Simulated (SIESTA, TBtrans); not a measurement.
# Green-function transport: two Ag(100) faces with their outer planes 2.6 Å apart, first of a series, part 3 of 3

Aim: the trend of the conductance over a series that starts from two Ag(100) faces with their outer planes 2.6 Å apart. The current runs along the third cell vector; the first and last atoms are layers of the leads.

SIESTA 5.4.2 and TBtrans 5.4.2; PBEsol, numerical atomic orbitals (DZP), PseudoDojo norm-conserving files converted to PSML; Green functions with half-infinite leads (the session's first sound run).

So far, transmission at the Fermi level: step 4 (T(E) at 0 V, case gap 2.6 Å) 0.810; step 6 (another cell, case gap 3.1 Å) 0.627; step 8 (another cell, case gap 3.6 Å) 0.430.

## (10) T(E) at 0 V, case gap 4.1 Å

This step: PBEsol, numerical atomic orbitals (DZP), PseudoDojo norm-conserving files converted to PSML; Hamiltonian of the periodic cell between leads' self-energies (TBtrans 5.4.2).

File TBT.fdf:

```
TS.Voltage 0 eV
TBT.HS DEV.TSHS
%block TBT.k
  18 0 0 0.0
  0 18 0 0.0
  0 0 1 0.0
%endblock TBT.k
%block TBT.Contour.line
  from -1.02 eV to 1.02 eV
  delta 0.04 eV
  method mid-rule
%endblock TBT.Contour.line
TBT.T.Bulk true
TBT.DOS.Gf true
TBT.T.Eig 0
TBT.Elecs.Eta 0.0001 eV
%include DEV.fdf
```

On the command line:

```bash
OMP_NUM_THREADS=1 mpirun -n 4 tbtrans TBT.fdf > s3.tbt0.out
```

Log:

```text
[set-up: chosen lines alone; mixer, timer, moment and ruler lines and repeats of a warning are left out throughout]
                           *  WELCOME TO TBtrans  *
reinit: Reading from file TBT.fdf
reinit: System Label: DEV
tbt: Number of transport k-points = 164
tbt: Electronic temperature (reference)             =  300.0000 K
tbt: No applied bias
tbt:           >> Electrodes <<
tbt: >> Left
tbt:   Chemical shift                               =    0.000000 eV
tbt:   Electronic temperature                       =  300.000000 K
[...]
tbt:   Chemical shift                               =    0.000000 eV
tbt:   Electronic temperature                       =  300.000000 K
tbt:   Electrode self-energy imaginary Eta          =  0.1000E-03 eV
ts:              >> TBtrans contour <<
 Left principal cell is perfect!
 Right principal cell is perfect!
Region (4): [A]-device
  [ 5 -- 8 ]
  [ 1 -- 4 ]
  [ 5 -- 6 ]
  [ 9 -- 12 ]
  [ 7 -- 8 ]
Region (3): [TRI] device region
tbt: [memory] sum of electrode and sparse: 4.374 MB
tbt: Estimated file size of DEV.TBT.nc: 7.379 MB
[...]
Currents (ensure entire Fermi function window):
Left -> Right, V [V] / I [A]:  0.00000     V /  0.00000     A
Left -> Right, V [V] / P [W]:  0.00000     V /  0.00000     W
```

Wall time 2.8 min (4 MPI ranks of Arm Neoverse N1, shared host); peak memory 0.21 GiB.

One spin. Transmission against energy, zero at the Fermi level:

```csv
energy (eV),transmission
-1.000,0.167
-0.920,0.173
-0.800,0.184
-0.720,0.191
-0.600,0.202
-0.520,0.210
-0.440,0.218
-0.320,0.230
-0.240,0.239
-0.160,0.247
-0.040,0.261
0.000,0.265
0.040,0.270
0.160,0.284
0.240,0.294
0.320,0.303
0.440,0.318
0.520,0.328
0.600,0.335
0.720,0.344
0.800,0.352
0.920,0.366
1.000,0.373
```

The conductance is 0.265 G0, 0.33 times that of the case gap 2.6 Å. The thermopower is negative, since T(E) rises through the Fermi level. By hand: Mott's formula S = −(π²k²T/3e) d ln T/dE has the factor 7.33 µV/K × eV at 300 K; T(−0.05 eV) = 0.2597 and T(+0.05 eV) = 0.2711 give a slope of 0.433 per eV and S ≈ -3.17 µV/K, against -3.17 from the full integral. Per area that is a resistance of 0.00419 Ω µm², or 2.96 fΩ m² once the contact resistance of the lead's 0.9069 channels (thermal mean) is taken off.

## (11) The junction at zero bias, case gap 4.6 Å

This step: PBEsol, numerical atomic orbitals (DZP), PseudoDojo norm-conserving files converted to PSML; periodic run of the junction (SIESTA 5.4.2).

Changed here: gap 4.6 Å.

File DEV.fdf:

```
SystemLabel DEV
NumberOfAtoms 12
NumberOfSpecies 1
%block ChemicalSpeciesLabel
  1 47 Ag
%endblock ChemicalSpeciesLabel
LatticeConstant 1.0 Ang
%block LatticeVectors
  2.934493 0.000000 0.000000
  0.000000 2.934493 0.000000
  0.000000 0.000000 27.425000
%endblock LatticeVectors
AtomicCoordinatesFormat Ang
%block AtomicCoordinatesAndAtomicSpecies
  0.000000 0.000000 1.037500 1
  1.467247 1.467247 3.112500 1
  0.000000 0.000000 5.187500 1
  1.467247 1.467247 7.262500 1
  0.000000 0.000000 9.337500 1
  1.467247 1.467247 11.412500 1
  0.000000 0.000000 16.012500 1
  1.467247 1.467247 18.087500 1
  0.000000 0.000000 20.162500 1
  1.467247 1.467247 22.237500 1
  0.000000 0.000000 24.312500 1
  1.467247 1.467247 26.387500 1
%endblock AtomicCoordinatesAndAtomicSpecies
XC.Functional GGA
XC.Authors PBEsol
PAO.BasisSize DZP
PAO.EnergyShift 0.01 Ry
PAO.SplitNorm 0.15
Mesh.Cutoff 300 Ry
ElectronicTemperature 300 K
Spin non-polarized
MaxSCFIterations 200
SCF.MustConverge true
SCF.DM.Tolerance 0.0001
SCF.H.Tolerance 0.001 eV
SCF.Mixer.Method Pulay
SCF.Mixer.Weight 0.05
SCF.Mixer.History 10
WriteMullikenPop 1
%block kgrid.MonkhorstPack
  10 0 0 0.0
  0 10 0 0.0
  0 0 2 0.0
%endblock kgrid.MonkhorstPack
%block TS.Elecs
  Left
  Right
%endblock TS.Elecs
%block TS.Elec.Left
  HS ELEC.TSHS
  DM-init bulk
  chemical-potential Left
  semi-inf-direction -A3
  electrode-position 1
  bulk true
  Eta 0.0001 eV
  Out-of-core false
  tbt.Out-of-core false
%endblock TS.Elec.Left
%block TS.Elec.Right
  HS ELEC.TSHS
  DM-init bulk
  chemical-potential Right
  semi-inf-direction +A3
  electrode-position end -1
  bulk true
  Eta 0.0001 eV
  Out-of-core false
  tbt.Out-of-core false
%endblock TS.Elec.Right
%block TS.ChemPots
  Left
  Right
%endblock TS.ChemPots
%block TS.ChemPot.Left
  mu V/2
  contour.eq
    begin
      C-Left
      T-Left
    end
%endblock TS.ChemPot.Left
%block TS.Contour.C-Left
  part circle
  from -110.0 eV + V/2 to -10 kT + V/2
  points 40
  method g-legendre
%endblock TS.Contour.C-Left
%block TS.Contour.T-Left
  part tail
  from prev to inf
  points 10
  method g-fermi
%endblock TS.Contour.T-Left
%block TS.ChemPot.Right
  mu -V/2
  contour.eq
    begin
      C-Right
      T-Right
    end
%endblock TS.ChemPot.Right
%block TS.Contour.C-Right
  part circle
  from -110.0 eV - V/2 to -10 kT - V/2
  points 40
  method g-legendre
%endblock TS.Contour.C-Right
%block TS.Contour.T-Right
  part tail
  from prev to inf
  points 10
  method g-fermi
%endblock TS.Contour.T-Right
TS.Elecs.Neglect.Principal true
TS.Contours.Eq.Pole 2.5 eV
%block TS.Contours.nEq
  neq
%endblock TS.Contours.nEq
%block TS.Contour.nEq.neq
  part line
  from -|V|/2 - 5 kT to |V|/2 + 5 kT
  delta 0.02 eV
  method mid-rule
%endblock TS.Contour.nEq.neq
Diag.ParallelOverK true
SaveElectrostaticPotential true
DM.UseSaveDM true
SolutionMethod diagon
TS.HS.Save true
```

On the command line:

```bash
OMP_NUM_THREADS=1 mpirun -n 4 siesta DEV.fdf > s4.scf0.out
```

Log:

```text
[...]
initatomlists: Number of atoms, orbitals, and projectors:     12   228   216
siesta: k-grid: Number of k-points = 116
Attempting to read DM from file... Failed...
InitMesh: MESH = 32 x 32 x 288 = 294912
[...]
iscf     Eharris(eV)        E_KS(eV)     FreeEng(eV)     dDmax    Ef(eV) dHmax(eV)
[...]
scf:   18   -50564.131298   -50564.131215   -50564.143231  0.000453 -2.442280  0.014152
   scf:   19   -50564.131216   -50564.131217   -50564.143234  0.000024 -2.442321  0.002269
   scf:   20   -50564.131206   -50564.131212   -50564.143234  0.000131 -2.442382  0.008028
   scf:   21   -50564.131215   -50564.131214   -50564.143235  0.000016 -2.442363  0.000514
[...]
SCF Convergence by DM+H criterion
max |DM_out - DM_in|         :     0.0000163444
max |H_out - H_in|      (eV) :     0.0005141466
SCF cycle converged after 21 iterations
siesta:         Total =  -50564.131214
siesta:         Fermi =      -2.442363
Job completed
```

The job ended after 75 s (4 MPI ranks; peak memory 0.8 GiB).

Counted from each run's Fermi level, the end layer's on-site energies lie 0.0060 eV from those of the bulk electrode, a small step on average.

## (12) T(E) at 0 V, case gap 4.6 Å

This step: PBEsol, numerical atomic orbitals (DZP), PseudoDojo norm-conserving files converted to PSML; Hamiltonian of the periodic cell between leads' self-energies (TBtrans 5.4.2).

TBT.fdf is that of step 10.

On the command line:

```bash
OMP_NUM_THREADS=1 mpirun -n 4 tbtrans TBT.fdf > s4.tbt0.out
```

Log:

```text
[set-up: chosen lines alone; mixer, timer, moment and ruler lines and repeats of a warning are left out throughout]
                           *  WELCOME TO TBtrans  *
reinit: Reading from file TBT.fdf
reinit: System Label: DEV
tbt: Number of transport k-points = 164
tbt: Electronic temperature (reference)             =  300.0000 K
tbt: No applied bias
tbt:           >> Electrodes <<
tbt: >> Left
tbt:   Chemical shift                               =    0.000000 eV
tbt:   Electronic temperature                       =  300.000000 K
[...]
tbt:   Chemical shift                               =    0.000000 eV
tbt:   Electronic temperature                       =  300.000000 K
tbt:   Electrode self-energy imaginary Eta          =  0.1000E-03 eV
ts:              >> TBtrans contour <<
 Left principal cell is perfect!
 Right principal cell is perfect!
Region (4): [A]-device
  [ 5 -- 8 ]
  [ 1 -- 4 ]
  [ 5 -- 6 ]
  [ 9 -- 12 ]
  [ 7 -- 8 ]
Region (3): [TRI] device region
tbt: [memory] sum of electrode and sparse: 4.358 MB
tbt: Estimated file size of DEV.TBT.nc: 7.379 MB
[...]
Currents (ensure entire Fermi function window):
Left -> Right, V [V] / I [A]:  0.00000     V /  0.00000     A
Left -> Right, V [V] / P [W]:  0.00000     V /  0.00000     W
```

It took 2.8 min on 4 MPI ranks; peak memory 0.21 GiB.

One spin. The transmission by energy, zero at the Fermi level:

```csv
energy (eV),transmission
-1.000,0.0745
-0.920,0.0784
-0.880,0.0805
-0.800,0.0848
-0.720,0.0893
-0.640,0.0940
-0.600,0.0964
-0.520,0.102
-0.440,0.107
-0.360,0.112
-0.320,0.115
-0.240,0.121
-0.160,0.127
-0.120,0.131
-0.040,0.137
0.000,0.141
0.040,0.144
0.120,0.151
0.160,0.155
0.240,0.162
0.320,0.170
0.360,0.174
0.440,0.182
0.520,0.190
0.600,0.198
0.640,0.201
0.720,0.209
0.800,0.218
0.880,0.226
0.920,0.230
1.000,0.238
```

The conductance is 0.141 G0, 0.17 times that of the case gap 2.6 Å. The thermopower is negative, since T(E) rises through the Fermi level. By hand: Mott's formula S = −(π²k²T/3e) d ln T/dE has the factor 7.33 µV/K × eV at 300 K; T(−0.05 eV) = 0.1363 and T(+0.05 eV) = 0.1449 give a slope of 0.609 per eV and S ≈ -4.46 µV/K, against -4.46 from the full integral. Per area that is a resistance of 0.00791 Ω µm², or 6.68 fΩ m² once the contact resistance of the lead's 0.9069 channels (thermal mean) is taken off.

## (13) Self-consistent junction, 0 V, case gap 5.2 Å

This step: PBEsol, numerical atomic orbitals (DZP), PseudoDojo norm-conserving files converted to PSML; periodic run of the junction (SIESTA 5.4.2).

Changed here: gap 5.2 Å.

Changes to DEV.fdf since step 11:

```diff
@@ -10,3 +10,3 @@
   0.000000 2.934493 0.000000
-  0.000000 0.000000 27.425000
+  0.000000 0.000000 28.025000
 %endblock LatticeVectors
@@ -20,8 +20,8 @@
   1.467247 1.467247 11.412500 1
-  0.000000 0.000000 16.012500 1
-  1.467247 1.467247 18.087500 1
-  0.000000 0.000000 20.162500 1
-  1.467247 1.467247 22.237500 1
-  0.000000 0.000000 24.312500 1
-  1.467247 1.467247 26.387500 1
+  0.000000 0.000000 16.612500 1
+  1.467247 1.467247 18.687500 1
+  0.000000 0.000000 20.762500 1
+  1.467247 1.467247 22.837500 1
+  0.000000 0.000000 24.912500 1
+  1.467247 1.467247 26.987500 1
 %endblock AtomicCoordinatesAndAtomicSpecies
```

On the command line:

```bash
OMP_NUM_THREADS=1 mpirun -n 4 siesta DEV.fdf > s5.scf0.out
```

Log:

```text
[...]
initatomlists: Number of atoms, orbitals, and projectors:     12   228   216
siesta: k-grid: Number of k-points = 116
Attempting to read DM from file... Failed...
InitMesh: MESH = 32 x 32 x 300 = 307200
[...]
iscf     Eharris(eV)        E_KS(eV)     FreeEng(eV)     dDmax    Ef(eV) dHmax(eV)
[...]
scf:   19   -50564.051640   -50564.051639   -50564.065256  0.000018 -2.471050  0.002675
   scf:   20   -50564.051621   -50564.051631   -50564.065255  0.000112 -2.471155  0.010890
   scf:   21   -50564.051635   -50564.051633   -50564.065256  0.000017 -2.471223  0.008269
   scf:   22   -50564.051635   -50564.051635   -50564.065257  0.000028 -2.471155  0.000624
[...]
SCF Convergence by DM+H criterion
max |DM_out - DM_in|         :     0.0000279540
max |H_out - H_in|      (eV) :     0.0006240946
SCF cycle converged after 22 iterations
siesta:         Total =  -50564.051635
siesta:         Fermi =      -2.471155
Job completed
```

Elapsed: 78 s, on 4 MPI ranks; peak memory 0.8 GiB.

Counted from each run's Fermi level, the end layer's on-site energies lie 0.0085 eV from those of the bulk electrode, a small step on average.

## (14) Transmission at zero bias, case gap 5.2 Å

This step: PBEsol, numerical atomic orbitals (DZP), PseudoDojo norm-conserving files converted to PSML; Hamiltonian of the periodic cell between leads' self-energies (TBtrans 5.4.2).

TBT.fdf is that of step 12.

On the command line:

```bash
OMP_NUM_THREADS=1 mpirun -n 4 tbtrans TBT.fdf > s5.tbt0.out
```

Log:

```text
[set-up: chosen lines alone; mixer, timer, moment and ruler lines and repeats of a warning are left out throughout]
                           *  WELCOME TO TBtrans  *
reinit: Reading from file TBT.fdf
reinit: System Label: DEV
tbt: Number of transport k-points = 164
tbt: Electronic temperature (reference)             =  300.0000 K
tbt: No applied bias
tbt:           >> Electrodes <<
tbt: >> Left
tbt:   Chemical shift                               =    0.000000 eV
tbt:   Electronic temperature                       =  300.000000 K
[...]
tbt:   Chemical shift                               =    0.000000 eV
tbt:   Electronic temperature                       =  300.000000 K
tbt:   Electrode self-energy imaginary Eta          =  0.1000E-03 eV
ts:              >> TBtrans contour <<
 Left principal cell is perfect!
 Right principal cell is perfect!
Region (4): [A]-device
  [ 5 -- 8 ]
  [ 1 -- 4 ]
  [ 5 -- 6 ]
  [ 9 -- 12 ]
  [ 7 -- 8 ]
Region (4): [TRI] device region
tbt: [memory] sum of electrode and sparse: 4.343 MB
tbt: Estimated file size of DEV.TBT.nc: 7.379 MB
[...]
Currents (ensure entire Fermi function window):
Left -> Right, V [V] / I [A]:  0.00000     V /  0.00000     A
Left -> Right, V [V] / P [W]:  0.00000     V /  0.00000     W
```

Elapsed: 2.8 min, on 4 MPI ranks; peak memory 0.22 GiB.

One spin. The transmission by energy, zero at the Fermi level:

energy (eV), transmission and a bar from the least value:
```
   -1.000     0.0191 
   -0.920     0.0204 #
   -0.880     0.0210 #
   -0.800     0.0224 #
   -0.720     0.0238 ##
   -0.640     0.0254 ###
   -0.600     0.0262 ###
   -0.520     0.0279 ####
   -0.440     0.0297 #####
   -0.360     0.0316 #####
   -0.320     0.0326 ######
   -0.240     0.0347 #######
   -0.160     0.0369 ########
   -0.120     0.0381 ########
   -0.040     0.0405 #########
    0.000     0.0418 ##########
    0.040     0.0431 ##########
    0.120     0.0459 ###########
    0.160     0.0473 ############
    0.240     0.0504 #############
    0.320     0.0536 ###############
    0.360     0.0552 ###############
    0.440     0.0588 #################
    0.520     0.0625 ###################
    0.600     0.0663 ####################
    0.640     0.0681 #####################
    0.720     0.0722 #######################
    0.800     0.0767 #########################
    0.880     0.0816 ###########################
    0.920     0.0841 ############################
    1.000     0.0893 ##############################
```

The conductance is 0.0418 G0, 0.052 times that of the case gap 2.6 Å. The thermopower is negative, since T(E) rises through the Fermi level. Per area that is a resistance of 0.0266 Ω µm².

## (15) The series together

Results by setting:

```csv
case,conductance (G₀),thermopower (μV/K)
gap 2.6 Å,0.8100,-0.9438
gap 3.1 Å,0.6268,-1.335
gap 3.6 Å,0.4297,-2.076
gap 4.1 Å,0.2654,-3.172
gap 4.6 Å,0.1406,-4.465
gap 5.2 Å,0.04184,-5.691
```

The runs together. Table of transmission by energy, zero at the Fermi level:

```csv
energy (eV),gap 2.6 Å,gap 3.1 Å,gap 3.6 Å,gap 4.1 Å,gap 4.6 Å,gap 5.2 Å
-1.000,0.688,0.503,0.314,0.167,0.0745,0.0191
-0.920,0.701,0.515,0.323,0.173,0.0784,0.0204
-0.840,0.710,0.525,0.332,0.180,0.0826,0.0217
-0.760,0.717,0.535,0.340,0.187,0.0870,0.0231
-0.680,0.728,0.545,0.350,0.195,0.0916,0.0246
-0.600,0.738,0.556,0.359,0.202,0.0964,0.0262
-0.520,0.748,0.566,0.368,0.210,0.102,0.0279
-0.440,0.755,0.575,0.377,0.218,0.107,0.0297
-0.360,0.764,0.584,0.386,0.226,0.112,0.0316
-0.280,0.775,0.593,0.396,0.234,0.118,0.0336
-0.200,0.787,0.603,0.405,0.243,0.124,0.0358
-0.120,0.796,0.613,0.415,0.252,0.131,0.0381
-0.040,0.806,0.622,0.425,0.261,0.137,0.0405
0.000,0.810,0.627,0.430,0.265,0.141,0.0418
0.040,0.814,0.631,0.435,0.270,0.144,0.0431
0.120,0.824,0.641,0.444,0.279,0.151,0.0459
0.200,0.833,0.650,0.454,0.289,0.158,0.0488
0.280,0.844,0.659,0.464,0.299,0.166,0.0519
0.360,0.847,0.666,0.474,0.308,0.174,0.0552
0.440,0.852,0.675,0.483,0.318,0.182,0.0588
0.520,0.862,0.684,0.493,0.328,0.190,0.0625
0.600,0.869,0.692,0.500,0.335,0.198,0.0663
0.680,0.864,0.691,0.504,0.342,0.205,0.0702
0.760,0.841,0.674,0.499,0.347,0.213,0.0744
0.840,0.855,0.685,0.510,0.357,0.221,0.0791
0.920,0.865,0.694,0.519,0.366,0.230,0.0841
1.000,0.868,0.701,0.526,0.373,0.238,0.0893
```

## (16) The series

This step: conductance over a series of junctions (SIESTA post-processed).

The members are gathered to read the trend.

The conductance by gap:

```csv
gap (Å),"conductance (G0 = 2e²/h, a cell)"
2.60,0.810
3.10,0.627
3.60,0.430
4.10,0.265
4.60,0.141
5.20,0.0418
```

## (17) Outcome

| Property | Result |
| --- | --- |
| conductance, gap 2.6 Å | 0.810 G₀ |
| conductance, gap 5.2 Å | 0.0418 G₀ |

**Reading.** The conductance goes from 0.810 to 0.0418 G0 as the gap goes from 2.6 to 5.2 Å, falling at every step. The slope over the last step, 2.02 per Å, answers to an apparent barrier (β/1.025)² of 3.9 eV; the slopes between members are 0.51, 0.75, 0.96, 1.3, 2.0 per Å, so the figure is rough. In the case gap 2.6 Å the junction passes 89 % of what the lead's channels allow, close to ballistic. The geometry stands as built, unrelaxed; at zero bias the first case bears forces up to 0.59 eV/Å on atoms away from the electrode layers. The transverse mesh and the energy step were not refined, so the conductance is not shown to be converged. Of the session's 22 records, 8 are not shown: repeated electrode runs and relaxations, cycles of the same form as earlier ones, some side tests of settings, or summaries that rest on unsound runs.

[Logs are printed without paths, hosts, clocks, repeated set-up lines and the standing remarks that a program may print on its own settings, such as how far it seeks lower states.]

[Hosts, paths, dates, database ids (printed as entryN), source tags and the programs' standing remarks are cut or masked in the printed files.]

[The hand estimate by Mott's formula is printed only where it lies within 25 % of the full integral.]
